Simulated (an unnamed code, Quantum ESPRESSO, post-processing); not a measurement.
# Screening and band shifts of honeycomb GaN, 1 layer, part 5 of 6

Wanted: polarisability and gap of honeycomb GaN, 1 layer against a perpendicular field.

Quantum ESPRESSO 7.5; plane-wave DFT, PBE, GBRV ultrasoft pseudopotentials; geometry and cross-check by the unnamed code with PAW datasets.

So far. Step 11 (Self-consistent run: field -0.2 V/Å): The dipole goes from -0.0000 to -0.0254 e Å, 0.1272 e Å per V/Å. Step 12 (Electrostatic potential): The slope in the vacuum is -0.200 eV/Å for an applied -0.20 V/Å, as it should be.

## (13) Band structure: field -0.2 V/Å

The input, f3.bands.in:

```
&control
  prefix = 'f3.bands'
  outdir = './out'
  pseudo_dir = './pseudo'
  calculation = 'bands'
  tefield = .true.
  dipfield = .true.
/
&system
  ibrav = 0
  nat = 2
  ntyp = 2
  ecutwfc = 40
  ecutrho = 200
  occupations = 'smearing'
  smearing = 'fd'
  degauss = 0.004
  edir = 3
  emaxpos = 0.97
  eopreg = 0.04
  eamp = -0.00388938
  nbnd = 18
/
&electrons
  conv_thr = 1e-07
  mixing_beta = 0.4
  electron_maxstep = 120
  mixing_mode = 'local-TF'
/
ATOMIC_SPECIES
  N   14.0070  n_pbe_v1.2.uspp.F.UPF
  Ga  69.7230  ga_pbe_v1.4.uspp.F.UPF
CELL_PARAMETERS angstrom
  3.21113844543304 0.00000000000000 0.00000000000000
  -1.60556922271652 2.78092746881388 0.00000000000000
  0.00000000000000 0.00000000000000 17.00000000000000
ATOMIC_POSITIONS crystal
  N   0.666666666667 0.333333333333 0.500000039438
  Ga  0.333333333333 0.666666666667 0.499999960562
K_POINTS crystal_b
4
  0.0000000000 0.0000000000 0.0000000000 14
  0.5000000000 0.0000000000 0.0000000000 14
  0.3333333333 0.3333333333 0.0000000000 14
  0.0000000000 0.0000000000 0.0000000000 1
```

Command:

```bash
$ cp -r out/f3.save out/f3.bands.save
$ cp out/f3.xml out/f3.bands.xml
$ OMP_NUM_THREADS=1 mpirun -n 2 pw.x -nk 2 -in f3.bands.in > f3.bands.out
```

Numbers of over 12 decimals in the logs are rounded to 6 here.

The log of the run:

```text
[banner, memory and clock lines left out]
Program PWSCF v.7.5 starts
[citation notice left out]

[...]
bravais-lattice index     =            0
     lattice parameter (alat)  =       6.0682  a.u.
     unit-cell volume          =    1024.4581 (a.u.)^3
     number of atoms/cell      =            2
     number of atomic types    =            2
     number of electrons       =        24.00
     number of Kohn-Sham states=           18
     kinetic-energy cutoff     =      40.0000  Ry
     charge density cutoff     =     200.0000  Ry
     Exchange-correlation=  SLA  PW   PBX  PBC
                           (   1   4   3   4   0   0   0)

[...]
PseudoPot. # 1 for N  read from file:
     ./pseudo/n_pbe_v1.2.uspp.F.UPF
     Pseudo is Ultrasoft + core correction, Zval =  5.0
     Generated by new atomic code, or converted to UPF format
     Using radial grid of  729 points,  4 beta functions with:
                l(1) =   0
                l(2) =   0
                l(3) =   1
                l(4) =   1
     Q(r) pseudized with  8 coefficients,  rinner =    0.900   0.900   0.900

     PseudoPot. # 2 for Ga read from file:
     ./pseudo/ga_pbe_v1.4.uspp.F.UPF
     Pseudo is Ultrasoft + core correction, Zval = 19.0
     Generated by new atomic code, or converted to UPF format
     Using radial grid of  871 points,  6 beta functions with:
                l(1) =   0
                l(2) =   0
                l(3) =   1
                l(4) =   1
                l(5) =   2
                l(6) =   2
     Q(r) pseudized with  8 coefficients,  rinner =    1.250   1.250   1.250
                                                       1.250   1.250

     atomic species   valence    mass     pseudopotential
     N                 5.00    14.00700     N ( 1.00)
     Ga               19.00    69.72300     Ga( 1.00)

     No symmetry found

[...]
number of k points=    43  Fermi-Dirac smearing, width (Ry)=  0.0040
[...]
Dense  grid:    49051 G-vectors     FFT dimensions: (  27,  27, 150)

     Smooth grid:    34929 G-vectors     FFT dimensions: (  25,  25, 135)

     The potential is recalculated from file :
     ./out/f3.bands.save/charge-density

     negative rho (up, down):  3.597E-04 0.000E+00

     Adding external electric field

     Computed dipole along edir(3) :
        Dipole               -0.0481 Ry au,         -0.1222 Debye
        Dipole field         -0.0006 Ry au,

        E field amplitude [Ha a.u.]: -3.8894E-03
        Potential amp.       -0.2035 Ry
        Total length         30.8403 bohr

     Starting wfcs are   16 randomized atomic wfcs +    2 random wfcs

     Band Structure Calculation
     Davidson diagonalization with overlap

     ethr =  4.17E-10,  avg # of iterations = 44.9

     End of band structure calculation

          k = 0.0000 0.0000 0.0000 (  4325 PWs)   bands (ev):

   -95.7455 -95.5446 -95.5446 -18.1790 -16.3143 -16.3143 -16.0037 -16.0037
   -15.3251  -5.5178  -3.2459  -3.2459  -0.7714   1.3760   2.1470   2.7366
     3.6647   5.0867

          k = 0.0357 0.0206 0.0000 (  4331 PWs)   bands (ev):

   -95.7454 -95.5447 -95.5447 -18.1691 -16.3142 -16.3107 -16.0053 -16.0039
   -15.3191  -5.4975  -3.3782  -3.2728  -0.6709   1.4020   2.1651   2.7705
     3.6804   5.1150

[...]
```

Band numbers count within the set of bands kept for display. The electronic bands at the labelled points (eV, zero at the highest filled level of the SCF mesh; v1 is the highest filled band, c1 the lowest empty one):

```
  point     v3     v2     v1    c1    c2    c3    c4
      Γ  -2.57  -0.30  -0.30  2.18  4.32  5.09  5.68
halfway  -3.51  -1.66  -1.26  4.16  5.28  5.88  6.95
      M  -6.08  -2.08  -0.34  4.77  5.25  8.22  8.93
halfway  -5.87  -3.15  -0.19  4.93  6.43  8.48  9.16
      K  -5.56  -4.24   0.00  5.08  7.40  8.84  9.37
halfway  -3.89  -1.93  -1.39  4.72  5.40  6.23  7.48
      Γ  -2.57  -0.30  -0.30  2.18  4.32  5.09  5.68
```

The electronic bands as a text plot (rows in eV, shown from -6.1 to 6.6 only):

```
    6.3 |+    +++   +++           ++           ++   ++   ++     +
    5.8 |+++++   +++            ++               ++   +++  ++++++
    5.3 |+++++++++++++++++++++++      +++++++++++++++++++++++++++
    4.8 |    ++++    +++++++++++++++++              ++   ++++
    4.2 |++++      ++                                 ++     ++++
    3.7 |       +++                                     +
    3.2 |     ++                                         ++++
    2.6 |  +++                                               +
    2.1 |++                                                   +++
    1.6 |
    1.1 |
    0.5 |
    0.0 |                        *************
   -0.5 |*******        *********             ***          ******
   -1.1 |    *  **** ***                         ***    ***  *
   -1.6 |     **   *****                            ****   **
   -2.1 |     *****     ********                   ***  *****
   -2.6 |*****                  **               **     *    ****
   -3.2 |        **               ***          **     **
   -3.7 |          *                 *      ***     **
   -4.2 |           *                 ******       *
   -4.8 |            **                          **
   -5.3 |              ***                  *****
   -5.8 |                 ******************
         Γ                   M           K                      Γ
```

Upper empty bands that drop with the field can be states of the vacuum, held by the sawtooth; they depend on the cell's width.

Along this path the valence top lies at K and the conduction bottom at Γ.

## (14) Valence density

plot_num = 0 writes the valence density.

The input, f0.rho.in:

```
&inputpp
  prefix = 'f0'
  outdir = './out'
  filplot = 'f0.rho.dat'
  plot_num = 0
/
```

Command:

```bash
$ OMP_NUM_THREADS=1 mpirun -n 2 pp.x -in f0.rho.in > f0.rho.out
```

The log of the run:

```text
[banner, memory and clock lines left out]
Program POST-PROC v.7.5 starts

          URL

     ./out/f0.save/

     IMPORTANT: XC functional enforced from input :
     Exchange-correlation= PBE
                           (   1   4   3   4   0   0   0)
     Any further DFT definition will be discarded
     Please, verify this is what you really want

     negative rho (up, down):  3.602E-04 0.000E+00

     Adding external electric field

     Computed dipole along edir(3) :
        Dipole               -0.0000 Ry au,         -0.0000 Debye
        Dipole field         -0.0000 Ry au,

        Potential amp.        0.0000 Ry
        Total length         30.8403 bohr

     Calling punch_plot, plot_num =   0
     Writing data to file  f0.rho.dat
     Message from routine chdens:
     namelist plot not found or invalid, exiting
```

Read from the output:

```
electrons by integration : 24.00 e
```

Mean over planes. Valence density, planar mean against z:

```
z (Å)  valence density, planar mean (e/Å³)
    5                               9.7e-5
    6                              0.00168
    7                               0.0301
    8                                0.757
    9                                0.757
   10                               0.0301
   11                              0.00168
   12                               9.7e-5
```

Valence density in the ca plane at fractional y = 0.333, with atoms of N within 0.2 Å of it. It is the smooth field of the valence electrons, not physical close to the nuclei.

Values in e/Å³, 5 rows by 16 columns, each cell a mean:
```
0.0 0.0 0.0 0.0 0.0 0.0 0.0 0.7 1.0 0.1 0.0 0.0 0.0 0.0 0.0 0.0
0.0 0.0 0.0 0.0 0.0 0.0 0.0 1.6 2.2 0.1 0.0 0.0 0.0 0.0 0.0 0.0
0.0 0.0 0.0 0.0 0.0 0.0 0.0 0.7 1.0 0.1 0.0 0.0 0.0 0.0 0.0 0.0
0.0 0.0 0.0 0.0 0.0 0.0 0.0 0.2 0.3 0.0 0.0 0.0 0.0 0.0 0.0 0.0
0.0 0.0 0.0 0.0 0.0 0.0 0.0 0.2 0.3 0.0 0.0 0.0 0.0 0.0 0.0 0.0
```
Columns run along c (17.0 Å), rows up along a (3.2 Å). Atoms in or near the plane, at fractional coordinates: N at (0.50, 0.67).

The density integrates to 24.000 electrons, as the 24 of the input ask.

## (15) Density by pp.x

The input, f2.rho.in:

```
&inputpp
  prefix = 'f2'
  outdir = './out'
  filplot = 'f2.rho.dat'
  plot_num = 0
/
```

Command:

```bash
$ OMP_NUM_THREADS=1 mpirun -n 2 pp.x -in f2.rho.in > f2.rho.out
```

## (16) Charge moved by a field of 0.2 V/Å

Numbers from this step:

```
largest charge moved across a plane : 0.001034 e/Å²
dipole step                         : -0.5152 eV
```

Table of planar mean by z:

z (Å), planar mean (e/Å³) and a bar from the least value:
```
        2    0.00000 ###############
        3    0.00000 ###############
        4    0.00000 ###############
        5    0.00002 ###############
        6    0.00012 ##################
        7    0.00059 ##############################
        8    0.00020 ####################
        9   -0.00023 #########
       10   -0.00058 
       11   -0.00011 ############
       12   -0.00001 ###############
       13    0.00000 ###############
       14    0.00000 ###############
       15    0.00000 ###############
```

The running integral, electrons below z by z:

```
z (Å)  running integral, electrons below z (e/Å²)
    3                                      7.5e-8
    4                                      8.2e-7
    5                                      8.3e-6
    6                                      6.8e-5
    7                                      4.1e-4
    8                                     0.00103
    9                                      1.0e-3
   10                                      3.3e-4
   11                                      4.8e-5
   12                                      5.0e-6
   13                                      4.3e-7
   14                                      3.3e-8
```

## (17) Polarisability from the dipole between 0 and 0.1 V/A

This step gave:

* change of slope in the vacuum: 0.09999 eV/Å
* polarisability a cell: 1.829 Å³
* sheet polarisability 4πα/A: 2.574 Å

Change of the potential energy, second field less first against z:

z (Å), change of the potential energy, second field less first (eV) and a bar from the least value:
```
        0     -0.360 ######
        1     -0.620 
        2     -0.520 ##
        3     -0.420 #####
        4     -0.320 #######
        5     -0.221 ##########
        6     -0.123 ############
        7     -0.039 ##############
        8     -0.004 ###############
        9      0.004 ###############
       10      0.040 ################
       11      0.124 ##################
       12      0.222 ####################
       13      0.322 #######################
       14      0.422 #########################
       15      0.522 ############################
       16      0.622 ##############################
```

## (18) Dipole against field

Table of dipole along the normal, dipole moment by applied field:

```
applied field (V/Å)  dipole along the normal, dipole moment (e·Å)
             -0.200                                       -0.0254
              0.000                                             0
              0.100                                        0.0127
              0.200                                        0.0254
```

## (19) Cross-check with the unnamed code: field 0.1 V/Å

A second code with its own PAW datasets, on the same atoms.

Level of this step: plane-wave DFT, PBE, unnamed-code PAW (unnamed code).

The input, input.yaml:

```yaml
crystal:
  lattice:
    - [3.2111384454, 0.0, 0.0]
    - [-1.6055692227, 2.7809274688, 0.0]
    - [0.0, 0.0, 17.0]
  atoms:
    - { symbol: "N", position: [0.6666666667, 0.3333333333, 0.5000000394] }
    - { symbol: Ga, position: [0.3333333333, 0.6666666667, 0.4999999606] }
kpoints:
  mp_grid: { grid: [12, 12, 1] }
hamiltonian:
  xc: pbe
scf:
  occupations: { method: fermi_dirac, width: 0.054 }
  convergence: { dr2_threshold: 1.0e-09 }
efield:
  axis: 3
  dipole_correction: true
  ramp_position: 0.97
  ramp_width: 0.04
  amplitude: 0.1
output:
  write_potential: true
  write_density: true
  volumetric_format: npy
```

Command:

```bash
$ dft run input.yaml --threads 2 --pin off --max-ram 4096MiB --backend cpu --events-out ev --progress --plain --runs-dir out
```

The log of the run:

```text
[...]
Crystal: 2 atoms, lattice volume = 151.809 Å³
Basis set: ecut = 420 eV, 2985 PW (Γ)
Bands: 13, of which v1, the nominal top of the filled ones, is band 9 counted from 1 (8 counted from 0)
Symmetry: 6 space group operations
k-points: 19 of 144 (time reversal used)
[...]
SCF iter   1: F=—  HF=-4170.056157 eV  |F-HF|=—  |Δ(HF+E_count)|=         —  Δρ=7.13e-2  dr2=1.02e1  ethr=3.10e-3  p=0.015 e·Å  D=1.82e-2 V/Å  ΔV_dip=-0.31 eV  dr2_dipole=6.36e-5  V_vac-E_F(+/−)=8.81/7.56 eV  ⟨swp⟩=6.4  Hψ=1589  notcnv=0
[...]
SCF iter  11: F=-4167.207108 eV  HF=-4167.207108 eV  |F-HF|=1.36e-11  |Δ(HF+E_count)|=   1.27e-9  Δρ=2.77e-7  dr2=6.92e-11  ethr=5.56e-12  p=0.013 e·Å  D=1.52e-2 V/Å  ΔV_dip=-0.26 eV  dr2_dipole=1.13e-12  V_vac-E_F(+/−)=4.78/3.49 eV  ⟨swp⟩=5.6  Hψ=1103  notcnv=0
SCF 1 converged in 11 iterations: F = -4167.207108 eV  dr2 = 6.92e-11
[...]
SCF converged after 11 iterations
Free energy (F): -4167.207108 eV
[...]
Internal energy: -4167.207108 eV  (E = F + TS)
E sigma→0 (E₀):  -4167.207108 eV
Fermi energy:    -1.963470 eV
Dipole field:    D = 0.015174 V/Å  (p = 0.012730 e·Å, saw-weighted, corrected)
Work function:   not extracted (applied field tilts the vacuum); planar V_es + V_field profile in the machine report
[...]
--- Band table (eV; the first three rows and the last of 19) ---
  k-point 0: bands = [... 5 lower, -15.5422, -5.6502, -3.3766, -3.3766, -0.9210, 1.5850, 2.0474, 2.7611]
  k-point 1: bands = [... 5 lower, -15.5047, -5.5407, -4.0022, -3.5184, -0.4622, 1.7015, 2.1806, 2.9299]
  k-point 2: bands = [... 5 lower, -15.3869, -5.2414, -5.2221, -3.8837, 0.3255, 1.9922, 2.5659, 3.3971]
  k-point 18: bands = [... 5 lower, -14.0100, -8.6292, -7.3257, -3.0792, 1.9924, 4.3073, 5.7883, 6.2702]
```

Elapsed: 2.4 s, on 2 threads; peak memory 0.37 GiB; 4.7 s of CPU time.

This step gave:

| Property | Result |
| --- | --- |
| free energy | -4167.2071 eV |
| Fermi energy | -1.963 eV |
| gap by band count | 2.158 eV |
| dipole along the normal | 0.01273 e·Å |

At 0.1 V/Å the unnamed code's dipole is 0.0127 e Å against 0.0127 from pw.x.

## (20) The same in the unnamed code: field -0.1 V/Å

input.yaml is the input of step 19 with these lines changed:

```diff
@@ -20,3 +20,3 @@
   ramp_width: 0.04
-  amplitude: 0.1
+  amplitude: -0.1
 output:
```

The log of the run:

```text
[...]
Crystal: 2 atoms, lattice volume = 151.809 Å³
Basis set: ecut = 420 eV, 2985 PW (Γ)
Bands: 13, of which v1, the nominal top of the filled ones, is band 9 counted from 1 (8 counted from 0)
Symmetry: 6 space group operations
k-points: 19 of 144 (time reversal used)
[...]
--- Band table (eV; the first three rows and the last of 19) ---
  k-point 0: bands = [... 5 lower, -15.5710, -5.6791, -3.4054, -3.4054, -0.9498, 1.5620, 2.0417, 2.7917]
  k-point 1: bands = [... 5 lower, -15.5336, -5.5695, -4.0310, -3.5472, -0.4911, 1.6773, 2.1786, 2.9572]
  k-point 2: bands = [... 5 lower, -15.4157, -5.2703, -5.2509, -3.9126, 0.2967, 1.9653, 2.5703, 3.4157]
  k-point 18: bands = [... 5 lower, -14.0389, -8.6580, -7.3545, -3.1080, 1.9636, 4.2784, 5.7595, 6.2413]
[key lines of the parts left out:]
SCF converged after 11 iterations
Free energy (F): -4167.207109 eV
Fermi energy:    -1.992307 eV
Dipole field:    D = -0.015185 V/Å  (p = -0.012740 e·Å, saw-weighted, corrected)
```

The job ended after 2.5 s (2 threads; peak memory 0.38 GiB; 4.8 s of CPU time).

Numbers from this step:

```
Fermi energy            : -1.992 eV
dipole along the normal : -0.01274 e·Å
```

## (21) Dipole against field, the unnamed code

Dipole along the normal, dipole moment against applied field:

```
applied field (V/Å)  dipole along the normal, dipole moment (e·Å)
            -0.1000                                       -0.0127
             0.0000                                       -5.6e-6
             0.1000                                        0.0127
```

[end of part 5 of 6]

[Logs are printed without paths, hosts, clocks, repeated set-up lines and the standing remarks that a program may print on its own settings, such as how far it seeks lower states.]

[Hosts, paths, dates, database ids (printed as entryN), source tags and the programs' standing remarks are cut or masked in the printed files.]

[Maps of the electrostatic potential energy from the unnamed code leave out the sawtooth potential of an applied field or a dipole correction, so their vacuum need not be flat; planar profiles and work functions include it.]
